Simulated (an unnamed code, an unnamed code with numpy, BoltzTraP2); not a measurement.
# LiBiSe2 (invented, alpha-NaFeO2 type): band edges, effective masses and transport, part 2 of 2

Aim: where do the bands of LiBiSe2 (invented, alpha-NaFeO2 type) have their extrema, how heavy are electrons and holes, and what Seebeck coefficient follows?

unnamed code; DFT LDA, scalar-relativistic, plane waves, PAW.

So far, gap on the ground-state mesh (eV): step 2 (a first look on a coarse mesh) 0.985; step 3 (rough relaxation) 0.797; step 4 (relaxing the structure) 0.877; step 6 (band mesh and path) 0.877.

## (10) Transport from the interpolated bands

Boltzmann transport with one relaxation time: doping only moves the chemical potential, and τ drops out of the Seebeck and Hall coefficients.

This step: DFT LDA, scalar-relativistic, plane waves, PAW (unnamed code with numpy post-processing).

Numbers from this step:

| Property | Result |
| --- | --- |
| hole density-of-states mass at 300 K | 0.677 m_e, all valleys |
| electron density-of-states mass at 300 K | 0.215 m_e, all valleys; rough where light |
| gap used | 0.8088 eV |

Rigid bands, constant relaxation time; rows that the mesh does not resolve are left out; y agrees with x. Transport, by row, the first 40 of 48 rows:

| T (K) | doping (cm^-3, + holes) | mu - E_VBM (eV) | S x (uV/K) | S z (uV/K) | sigma/tau x (1/(Ω m s)) | sigma/tau z (1/(Ω m s)) | kappa_e/tau x (W/(m K s)) | kappa_e/tau z (W/(m K s)) | S² sigma/tau x (W/(m K² s)) | S² sigma/tau z (W/(m K² s)) | R_H, B along z (cm³/C) | Lorenz number (1e-8 V²/K²) | conductivity mass (m_e) | minority/majority carriers | mean S with tau ~ 1/DOS (uV/K) |
| --- | --- | --- | --- | --- | --- | --- | --- | --- | --- | --- | --- | --- | --- | --- | --- |
| 300 | -1.00e21 | 1.331 | -46.3 | -71.9 | 8.26e19 | 5.58e19 | 5.61e14 | 3.45e14 | 1.77e11 | 2.88e11 | -0.00332 | 2.21 | 0.382 | 6.20e-25 | -31.5 |
| 300 | -3.00e20 | 1.211 | -56.7 | -171.7 | 3.21e19 | 7.40e18 | 2.68e14 | 7.16e13 | 1.03e11 | 2.18e11 | -0.0188 | 2.83 | 0.355 | 2.10e-22 | 31.3 |
| 300 | -1.00e20 | 1.076 | -46.7 | -35.3 | 1.39e19 | 1.80e18 | 1.03e14 | 1.67e13 | 3.03e10 | 2.24e9 | -0.0625 | 2.53 | 0.286 | 1.20e-19 | -2.2 |
| 300 | -3.00e19 | 0.9485 | -76.9 | -58.8 | 5.04e18 | 9.08e17 | 3.46e13 | 5.86e12 | 2.98e10 | 3.14e9 | -0.209 | 2.28 | 0.231 | 5.40e-17 | -32.2 |
| 300 | -1.00e19 | 0.8748 | -129.8 | -112.9 | 1.84e18 | 3.90e17 | 1.17e13 | 2.25e12 | 3.11e10 | 4.97e9 | -0.627 | 2.1 | 0.207 | 2.80e-15 | -79 |
| 300 | -3.00e18 | 0.8234 | -212.6 | -196.3 | 5.79e17 | 1.32e17 | 3.44e12 | 6.94e11 | 2.61e10 | 5.09e9 | -2.09 | 1.96 | 0.197 | 6.80e-14 | -156.5 |
| 300 | -1.00e18 | 0.7885 | -300.2 | -284.3 | 1.96e17 | 4.58e16 | 1.13e12 | 2.31e11 | 1.76e10 | 3.70e9 | -6.26 | 1.9 | 0.194 | 7.90e-13 | -241.7 |
| 300 | -1.00e17 | 0.7259 | -495.3 | -479.6 | 1.97e16 | 4.67e15 | 1.12e11 | 2.31e10 | 4.83e9 | 1.07e9 | -62.7 | 1.87 | 0.192 | 8.90e-11 | -435.4 |
| 300 | 1.00e17 | 0.1276 | 659.6 | 614 | 3.50e15 | 8.01e15 | 2.18e10 | 3.68e10 | 1.52e9 | 3.02e9 | 65.8 | 1.79 | 0.563 | 9.00e-11 | 592.9 |
| 300 | 1.00e18 | 0.0675 | 461.5 | 416 | 3.51e16 | 7.98e16 | 2.19e11 | 3.68e11 | 7.47e9 | 1.38e10 | 6.58 | 1.79 | 0.564 | 8.80e-13 | 395.2 |
| 300 | 3.00e18 | 0.0378 | 367.6 | 322.4 | 1.06e17 | 2.37e17 | 6.66e11 | 1.11e12 | 1.43e10 | 2.47e10 | 2.19 | 1.81 | 0.564 | 9.30e-14 | 302.1 |
| 300 | 1.00e19 | 0.002 | 266.4 | 222.1 | 3.63e17 | 7.68e17 | 2.30e12 | 3.74e12 | 2.57e10 | 3.79e10 | 0.656 | 1.86 | 0.566 | 7.00e-15 | 203.4 |
| 300 | 3.00e19 | -0.0396 | 179.3 | 137.5 | 1.16e18 | 2.13e18 | 7.61e12 | 1.14e13 | 3.71e10 | 4.03e10 | 0.217 | 2 | 0.571 | 4.70e-16 | 121.2 |
| 300 | 1.00e20 | -0.1124 | 103 | 66.6 | 4.32e18 | 5.68e18 | 3.19e13 | 3.77e13 | 4.59e10 | 2.52e10 | 0.0631 | 2.36 | 0.59 | 8.40e-18 | 49 |
| 300 | 3.00e20 | -0.2198 | 84.6 | 62.6 | 1.43e19 | 1.20e19 | 1.32e14 | 1.19e14 | 1.02e11 | 4.71e10 | 0.0182 | 3.14 | 0.624 | 4.40e-20 | -1.2 |
| 300 | 1.00e21 | -0.3285 | 88.7 | 99.8 | 5.28e19 | 4.07e19 | 3.86e14 | 3.15e14 | 4.15e11 | 4.06e11 | 0.00344 | 2.48 | 0.578 | 2.00e-22 | 8.8 |
| 600 | -1.00e21 | 1.319 | -77.9 | -116.9 | 7.89e19 | 5.37e19 | 9.93e14 | 5.75e14 | 4.79e11 | 7.34e11 | -0.00335 | 2.02 | 0.4 | 3.40e-13 | -24.4 |
| 600 | -3.00e20 | 1.176 | -105.2 | -224.4 | 3.06e19 | 1.01e19 | 5.13e14 | 1.67e14 | 3.38e11 | 5.11e11 | -0.0183 | 2.79 | 0.356 | 1.80e-11 | 19.5 |
| 600 | -1.00e20 | 1.048 | -109.4 | -194.6 | 1.30e19 | 2.32e18 | 2.23e14 | 8.09e13 | 1.56e11 | 8.77e10 | -0.0626 | 3.1 | 0.299 | 6.60e-10 | -14.8 |
| 600 | -3.00e19 | 0.922 | -152 | -159.5 | 4.64e18 | 8.24e17 | 6.88e13 | 2.08e13 | 1.07e11 | 2.10e10 | -0.212 | 2.61 | 0.251 | 2.50e-8 | -73.4 |
| 600 | -1.00e19 | 0.8364 | -221.9 | -213.1 | 1.67e18 | 3.20e17 | 2.27e13 | 6.12e12 | 8.20e10 | 1.45e10 | -0.637 | 2.35 | 0.231 | 3.90e-7 | -145.6 |
| 600 | -3.00e18 | 0.7621 | -315.4 | -302.5 | 5.15e17 | 1.03e17 | 6.75e12 | 1.75e12 | 5.13e10 | 9.43e9 | -2.12 | 2.24 | 0.224 | 5.50e-6 | -239.3 |
| 600 | -1.00e18 | 0.7016 | -407 | -392.9 | 1.73e17 | 3.51e16 | 2.25e12 | 5.78e11 | 2.87e10 | 5.42e9 | -6.36 | 2.21 | 0.221 | 5.30e-5 | -330.8 |
| 600 | -1.00e17 | 0.5812 | -601.1 | -572.6 | 1.75e16 | 3.60e15 | 2.72e11 | 1.20e11 | 6.33e9 | 1.18e9 | -63.1 | 2.86 | 0.22 | 0.0055 | -526.5 |
| 600 | 1.00e17 | 0.3117 | 744.2 | 715.8 | 4.28e15 | 6.22e15 | 2.70e11 | 1.29e11 | 2.37e9 | 3.18e9 | 50.5 | 7.55 | 0.575 | 0.0055 | 565 |
| 600 | 1.00e18 | 0.1925 | 587.3 | 523.7 | 4.17e16 | 6.15e16 | 8.10e11 | 9.24e11 | 1.44e10 | 1.69e10 | 5.91 | 2.93 | 0.584 | 5.50e-5 | 475 |
| 600 | 3.00e18 | 0.1349 | 493.6 | 429.9 | 1.25e17 | 1.84e17 | 2.39e12 | 2.77e12 | 3.05e10 | 3.39e10 | 1.97 | 2.89 | 0.584 | 6.00e-6 | 381.8 |
| 600 | 1.00e19 | 0.0698 | 392.1 | 329.2 | 4.22e17 | 6.02e17 | 8.05e12 | 9.32e12 | 6.48e10 | 6.52e10 | 0.587 | 2.93 | 0.585 | 5.10e-7 | 279.8 |
| 600 | 3.00e19 | 0.0051 | 303.9 | 243.6 | 1.29e18 | 1.73e18 | 2.51e13 | 2.87e13 | 1.19e11 | 1.02e11 | 0.192 | 3.05 | 0.588 | 4.90e-8 | 189.4 |
| 600 | 1.00e20 | -0.0811 | 223.2 | 173 | 4.54e18 | 5.08e18 | 9.06e13 | 1.01e14 | 2.26e11 | 1.52e11 | 0.0542 | 3.32 | 0.597 | 2.80e-9 | 99.1 |
| 600 | 3.00e20 | -0.1818 | 180.7 | 159.8 | 1.46e19 | 1.29e19 | 2.70e14 | 2.82e14 | 4.76e11 | 3.29e11 | 0.0151 | 3.26 | 0.603 | 1.30e-10 | 35.8 |
| 600 | 1.00e21 | -0.3024 | 137.4 | 146.9 | 5.08e19 | 4.19e19 | 6.57e14 | 5.93e14 | 9.60e11 | 9.05e11 | 0.00307 | 2.21 | 0.589 | 3.80e-12 | 27.5 |
| 900 | -1.00e21 | 1.298 | -101.6 | -146.7 | 7.41e19 | 5.15e19 | 1.30e15 | 7.78e14 | 7.65e11 | 1.11e12 | -0.00345 | 1.88 | 0.423 | 5.20e-9 | -17 |
| 900 | -3.00e20 | 1.133 | -145.4 | -251.8 | 2.84e19 | 1.19e19 | 6.53e14 | 2.45e14 | 6.00e11 | 7.54e11 | -0.0179 | 2.51 | 0.369 | 1.50e-7 | -4 |
| 900 | -1.00e20 | 0.9981 | -175.4 | -299.9 | 1.16e19 | 3.18e18 | 3.00e14 | 1.21e14 | 3.56e11 | 2.86e11 | -0.0623 | 3.04 | 0.321 | 2.50e-6 | -46.8 |
| 900 | -3.00e19 | 0.8677 | -233.6 | -328.2 | 4.01e18 | 9.22e17 | 1.02e14 | 4.57e13 | 2.19e11 | 9.94e10 | -0.216 | 3.09 | 0.284 | 4.50e-5 | -119.7 |
| 900 | -1.00e19 | 0.7666 | -310.1 | -385.3 | 1.42e18 | 3.16e17 | 3.52e13 | 1.64e13 | 1.36e11 | 4.69e10 | -0.652 | 3.07 | 0.269 | 5.00e-4 | -201.6 |
| 900 | -3.00e18 | 0.6672 | -403.8 | -461.3 | 4.38e17 | 9.79e16 | 1.21e13 | 6.64e12 | 7.14e10 | 2.08e10 | -2.16 | 3.53 | 0.262 | 0.0059 | -299.2 |
| 900 | -1.00e18 | 0.5836 | -473 | -454.8 | 1.56e17 | 3.67e16 | 8.20e12 | 6.55e12 | 3.48e10 | 7.59e9 | -6 | 7.32 | - | 0.05 | -384.1 |
| 900 | -1.00e17 | 0.4833 | -359.7 | 70.5 | 5.14e16 | 1.92e16 | 1.48e13 | 9.97e12 | 6.65e9 | 95300000 | -14.7 | 36.1 | - | 0.66 | -439.2 |

Mean of the diagonal. Table of Seebeck coefficient by p-type doping:

| p-type doping (cm^-3) | 300 K (μV/K) | 600 K (μV/K) | 900 K (μV/K) |
| --- | --- | --- | --- |
| 1.0e17 | 644 | 735 | -10.8 |
| 1.0e18 | 446 | 566 | 526 |
| 3.0e18 | 352 | 472 | 565 |
| 1.0e19 | 252 | 371 | 482 |
| 3.0e19 | 165 | 284 | 394 |
| 1.0e20 | 90.9 | 206 | 305 |
| 3.0e20 | 77.3 | 174 | 239 |
| 1.0e21 | 92.4 | 141 | 172 |

Table of density of states by energy, zero at the valence-band maximum; read off at these points:

| energy (eV) | density of states (states/eV/cell) |
| --- | --- |
| -1.50 | 2.85 |
| -1.40 | 3.23 |
| -1.30 | 3.50 |
| -1.20 | 3.85 |
| -1.18 | 3.94 |
| -1.10 | 3.90 |
| -1.00 | 3.61 |
| -0.90 | 2.23 |
| -0.80 | 1.42 |
| -0.70 | 1.48 |
| -0.60 | 1.64 |
| -0.50 | 1.68 |
| -0.40 | 1.77 |
| -0.38 | 1.80 |
| -0.30 | 0.658 |
| -0.20 | 0.178 |
| -0.10 | 0.107 |
| 0.00 | 0.012 |
| 0.10 | 0 |
| 0.20 | 0 |
| 0.30 | 0 |
| 0.40 | 0 |
| 0.50 | 0 |
| 0.60 | 0 |
| 0.70 | 0 |
| 0.80 | 0 |
| 0.90 | 0.024 |
| 1.00 | 0.043 |
| 1.10 | 0.078 |
| 1.20 | 0.190 |
| 1.30 | 0.73 |
| 1.40 | 0.828 |
| 1.50 | 0.94 |
| 1.60 | 1.02 |
| 1.70 | 1.75 |
| 1.80 | 2.92 |
| 1.90 | 3.52 |
| 1.94 | 3.75 |
| 2.00 | 3.64 |
| 2.10 | 2.79 |
| 2.20 | 2.52 |
| 2.30 | 2.94 |

The hot, lightly doped rows show conduction by both carriers. Its onset is set by the gap, which a semilocal level does not get right.

Settings: bands on 18×18×18 points, 3236 star functions (5 a point), sums on 120×120×120; no shift of the gap.

The thermal density-of-states mass of electrons, 0.21 mₑ, agrees with 0.20 mₑ from the curvature and the valley count.

## (11) The same bands in BoltzTraP2

A public code on the same bands checks the own sums.

This step: DFT LDA, scalar-relativistic, plane waves, PAW; rigid bands, constant relaxation time (BoltzTraP2 26.3.1).

On the command line:

```console
$ btp2 -vv -n 2 interpolate -m 5 -e -0.1 -E 0.1 boltztrap.boltztrap
$ btp2 -vv -n 2 integrate interpolation.bt2 250:800:250
```

Elapsed: 5.1 s, on 2 threads of AMD EPYC 9R45, shared host; peak memory 1 GiB; 6.2 s of CPU time.

Resolved: 1.6 or more steps of the interpolation mesh to the thermal or Fermi wavevector, and some 400 points in the thermal shell; interpolated between the rows of .condtens and .halltens to the stated doping; y agrees with x. Transport, by row:

| T (K) | doping (cm^-3, + holes) | mu - E_VBM (eV) | S x (uV/K) | S z (uV/K) | sigma/tau x (1/(Ω m s)) | sigma/tau z (1/(Ω m s)) | kappa_e/tau x (W/(m K s)) | kappa_e/tau z (W/(m K s)) | R_H xyz, B along z (cm³/C) | resolved by the mesh |
| --- | --- | --- | --- | --- | --- | --- | --- | --- | --- | --- |
| 250 | -1.00e21 | 1.331 | -30.5 | -61.4 | 8.08e19 | 5.62e19 | 5.04e14 | 2.98e14 | -0.00343 | yes |
| 250 | -3.00e20 | 1.215 | -42.2 | -155 | 3.00e19 | 6.84e18 | 2.39e14 | 5.58e13 | -0.0203 | yes |
| 250 | -1.00e20 | 1.078 | -24.6 | -22.3 | 1.30e19 | 1.81e18 | 9.19e13 | 1.15e13 | -0.0671 | no |
| 250 | -3.00e19 | 0.9495 | -48 | -46.5 | 4.88e18 | 9.36e17 | 3.18e13 | 4.97e12 | -0.219 | no |
| 250 | -1.00e19 | 0.8797 | -127.7 | -96.9 | 1.85e18 | 4.14e17 | 9.70e12 | 2.06e12 | -0.629 | no |
| 250 | -1.00e18 | 0.8003 | -277 | -264.2 | 2.00e17 | 4.80e16 | 9.11e11 | 2.18e11 | -6.23 | no |
| 250 | 1.00e18 | 0.0508 | 433.7 | 391.9 | 3.35e16 | 8.60e16 | 1.75e11 | 3.35e11 | 6.57 | yes |
| 250 | 1.00e19 | -0.0053 | 241.3 | 201.2 | 3.44e17 | 8.12e17 | 1.86e12 | 3.34e12 | 0.665 | yes |
| 250 | 3.00e19 | -0.0435 | 159.4 | 118.6 | 1.10e18 | 2.24e18 | 6.13e12 | 1.00e13 | 0.222 | no |
| 250 | 1.00e20 | -0.1147 | 86 | 54.4 | 4.35e18 | 5.73e18 | 2.51e13 | 3.22e13 | 0.0629 | yes |
| 250 | 3.00e20 | -0.2242 | 71 | 48 | 1.41e19 | 1.20e19 | 1.05e14 | 9.05e13 | 0.0187 | yes |
| 250 | 1.00e21 | -0.3319 | 78.3 | 87.4 | 5.34e19 | 4.05e19 | 3.21e14 | 2.63e14 | 0.00349 | yes |
| 500 | -1.00e21 | 1.324 | -67.5 | -104.2 | 8.02e19 | 5.44e19 | 8.69e14 | 5.03e14 | -0.00335 | yes |
| 500 | -3.00e20 | 1.189 | -88.7 | -212.1 | 3.12e19 | 9.34e18 | 4.46e14 | 1.36e14 | -0.0185 | yes |
| 500 | -1.00e20 | 1.06 | -85.8 | -139.4 | 1.33e19 | 2.05e18 | 1.86e14 | 5.75e13 | -0.063 | yes |
| 500 | -3.00e19 | 0.9334 | -125.3 | -111.3 | 4.80e18 | 8.41e17 | 5.67e13 | 1.26e13 | -0.211 | no |
| 500 | -1.00e19 | 0.8528 | -194.3 | -172.8 | 1.74e18 | 3.44e17 | 1.83e13 | 3.80e12 | -0.629 | no |
| 500 | -1.00e18 | 0.7351 | -377.8 | -355.2 | 1.81e17 | 3.85e16 | 1.80e12 | 3.65e11 | -6.31 | no |
| 500 | 1.00e18 | 0.1471 | 545 | 483.3 | 3.94e16 | 6.75e16 | 5.49e11 | 6.67e11 | 6.32 | yes |
| 500 | 1.00e19 | 0.0435 | 349.8 | 288.7 | 4.00e17 | 6.56e17 | 5.66e12 | 6.80e12 | 0.628 | yes |
| 500 | 3.00e19 | -0.0135 | 262 | 202.6 | 1.24e18 | 1.86e18 | 1.80e13 | 2.11e13 | 0.206 | yes |
| 500 | 1.00e20 | -0.0952 | 182.8 | 132.2 | 4.46e18 | 5.25e18 | 7.03e13 | 7.72e13 | 0.0582 | yes |
| 500 | 3.00e20 | -0.1963 | 152.2 | 129.7 | 1.45e19 | 1.27e19 | 2.35e14 | 2.36e14 | 0.0161 | yes |
| 500 | 1.00e21 | -0.3121 | 123.8 | 133.7 | 5.15e19 | 4.17e19 | 5.83e14 | 5.12e14 | 0.0032 | yes |
| 750 | -1.00e21 | 1.31 | -90 | -132.7 | 7.66e19 | 5.26e19 | 1.16e15 | 6.79e14 | -0.00339 | yes |
| 750 | -3.00e20 | 1.155 | -126 | -239.5 | 2.96e19 | 1.12e19 | 5.95e14 | 2.08e14 | -0.018 | yes |
| 750 | -1.00e20 | 1.025 | -143.2 | -258.3 | 1.23e19 | 2.76e18 | 2.70e14 | 1.07e14 | -0.0625 | yes |
| 750 | -3.00e19 | 0.8985 | -192.6 | -246.6 | 4.35e18 | 8.53e17 | 8.76e13 | 3.57e13 | -0.214 | yes |
| 750 | -1.00e19 | 0.8059 | -266.4 | -295.6 | 1.55e18 | 3.09e17 | 2.92e13 | 1.15e13 | -0.643 | yes |
| 750 | -1.00e18 | 0.6457 | -452.7 | -464.3 | 1.61e17 | 3.30e16 | 3.16e12 | 1.41e12 | -6.4 | yes |
| 750 | 1.00e18 | 0.2693 | 630.7 | 582.8 | 4.45e16 | 5.57e16 | 2.02e12 | 1.49e12 | 4.86 | yes |
| 750 | 1.00e19 | 0.118 | 452.5 | 391.5 | 4.42e17 | 5.46e17 | 1.10e13 | 1.32e13 | 0.52 | yes |
| 750 | 3.00e19 | 0.0414 | 363.2 | 305.9 | 1.34e18 | 1.59e18 | 3.29e13 | 3.95e13 | 0.17 | yes |
| 750 | 1.00e20 | -0.0536 | 276.1 | 232 | 4.64e18 | 4.87e18 | 1.10e14 | 1.29e14 | 0.0478 | yes |
| 750 | 3.00e20 | -0.1572 | 215.9 | 199 | 1.46e19 | 1.31e19 | 3.02e14 | 3.28e14 | 0.0135 | yes |
| 750 | 1.00e21 | -0.2863 | 154.7 | 163 | 4.98e19 | 4.22e19 | 7.43e14 | 7.00e14 | 0.00285 | yes |

## (12) What came out

- gap: 0.809 eV, direct
- valence-band maximum: T
- conduction-band minimum: T
- electron masses (mₑ): 0.13, 0.13, 0.467
- hole masses (mₑ): 0.243, 1.35, 1.35
- Seebeck coefficient at 300 K, n-type 1e19 cm⁻³ (x, y, z): -130, -130, -113 µV/K
- Seebeck coefficient at 300 K, p-type 1e19 cm⁻³ (x, y, z): 266, 266, 222 µV/K

LiBiSe2 (invented, alpha-NaFeO2 type) has a direct gap of 0.81 eV at this level, from T to T, with conductivity masses of 0.17 mₑ (from the curvature) for electrons and 0.54 mₑ for holes. The conduction valley is strongly anisotropic: its heaviest mass is 3.6 times its lightest. At 1e20 cm⁻³ and 300 K the power factor over τ is larger for holes, by a factor of 1.9; equal relaxation times are assumed, which favours heavy bands. At low doping and high temperature, carriers excited across this gap cut the Seebeck coefficient and raise the Lorenz number. Between 1e17 and 1e18 cm⁻³ the Seebeck coefficient of holes falls by 198 µV/K, the (k/e) ln 10 = 198 µV/K a decade of a non-degenerate gas. The Lorenz number goes from 1.79 there (1.86 for one parabolic band at constant τ) to 2.48 at 1e21 cm⁻³, near the degenerate limit of 2.44, in 1e-8 V²/K². Semilocal functionals usually give gaps that are too small, and light masses that are too light along with them. Spin–orbit coupling is left out, which can shift and split bands of the heavier elements. The structure was built on a prototype and is not known to exist; its stability against other structures was not tested.

[Launcher and loader lines and one remark on files are left out of these logs.]

[Logs are printed without paths, hosts, clocks, repeated set-up lines and the standing remarks that a program may print on its own settings, such as how far it seeks lower states.]

[Hosts, paths, dates, database ids (printed as entryN), source tags and the programs' standing remarks are cut or masked in the printed files.]
